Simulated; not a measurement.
Records of electronic-structure calculations.

### How settings change the result for AlP(100) slab, H on both faces (288 atoms)

The cell holds 288 atoms: 126 Al, 126 P and 36 H. Its edges and angles: a = 11.589 Å, b = 11.589 Å, c = 48.607 Å, α = 90.0°, β = 90.0°, γ = 90.0°. It derives from AlP (zinc-blende). zinc-blende AlP (a = 5.463 A), (100) slab of 28 atomic planes, 3 x 3 surface cells, H on the broken bonds of both faces, 10 A of vacuum; displaced by a Gaussian of 0.02 A. Regions: slab, 252 atoms (126 Al and 126 P); hydrogen, 36 atoms (36 H). Vacuum lies along c.

| Quantity | Value |
| --- | --- |
| method | Kohn-Sham DFT, PBE, PAW (set soft_2), plane waves (and 2 further levels or steps) |
| program | unnamed code |
| settings of one run | cutoff 420 eV, 1×1×1 k-mesh, Gaussian occupations, smearing width 0.05 eV, threads 8, repeats 1×1×1 |
| cost | 8 runs, 64 min in all on 8 threads of Arm Neoverse V1, shared host (the runs of this entry) |
| notes | One k-point samples the zone, so gaps and level spacings can miss the band edges. The program’s warnings: xc potential rough in thin density. At 288 atoms the run with support functions medium takes roughly 1.8 times the time of plane waves (whose run also made extra analyses, so the like-for-like ratio is larger), in 51 SCF cycles against 44. In the reference run: 6 levels are partly filled by over 2 % (at Γ alone), and the list of levels jumps by 0.63 eV between -1.18 and -0.54 eV: the Fermi level sits among few, sparse states, as at a band edge, among defect levels or in a metal whose levels bunch into shells on a coarse mesh. The geometry was built by rule, was displaced at random and isn’t relaxed at this level: its force components are 0.34 eV/Å r.m.s. Beside vacuum, support functions can miss their usual error bounds without a warning. The Brillouin zone is sampled at Γ only, in a cell whose shortest periodic width is 12 Å, which is coarse for a cell with partly filled levels. |
| free energy per atom | -568.1466 eV/atom |
| r.m.s. force component | 0.3446 eV/Å |
| wall time of the 6 DFT runs | 64 min |

Tightening the reference moves its forces by 5.7 % with cutting off the images along the normal, so it isn't converged in the treatment of images. No finished run tests a higher cutoff or a denser k-mesh on its own, so convergence there is open, and in a cell without a clear gap sampling can be the largest error. Of the other numerical variants, support functions medium (0.24 %) stays within 1 % of the reference; cutoff 300 eV (3.1 %) and cutoff 250 eV (8.9 %) lie over 1 %. The change to functional revPBE moves the forces by 13 meV/Å r.m.s. (3.9 %).

[Hosts, paths, dates, database ids (printed as entryN), source tags and the programs' standing remarks are cut or masked in the printed files.]
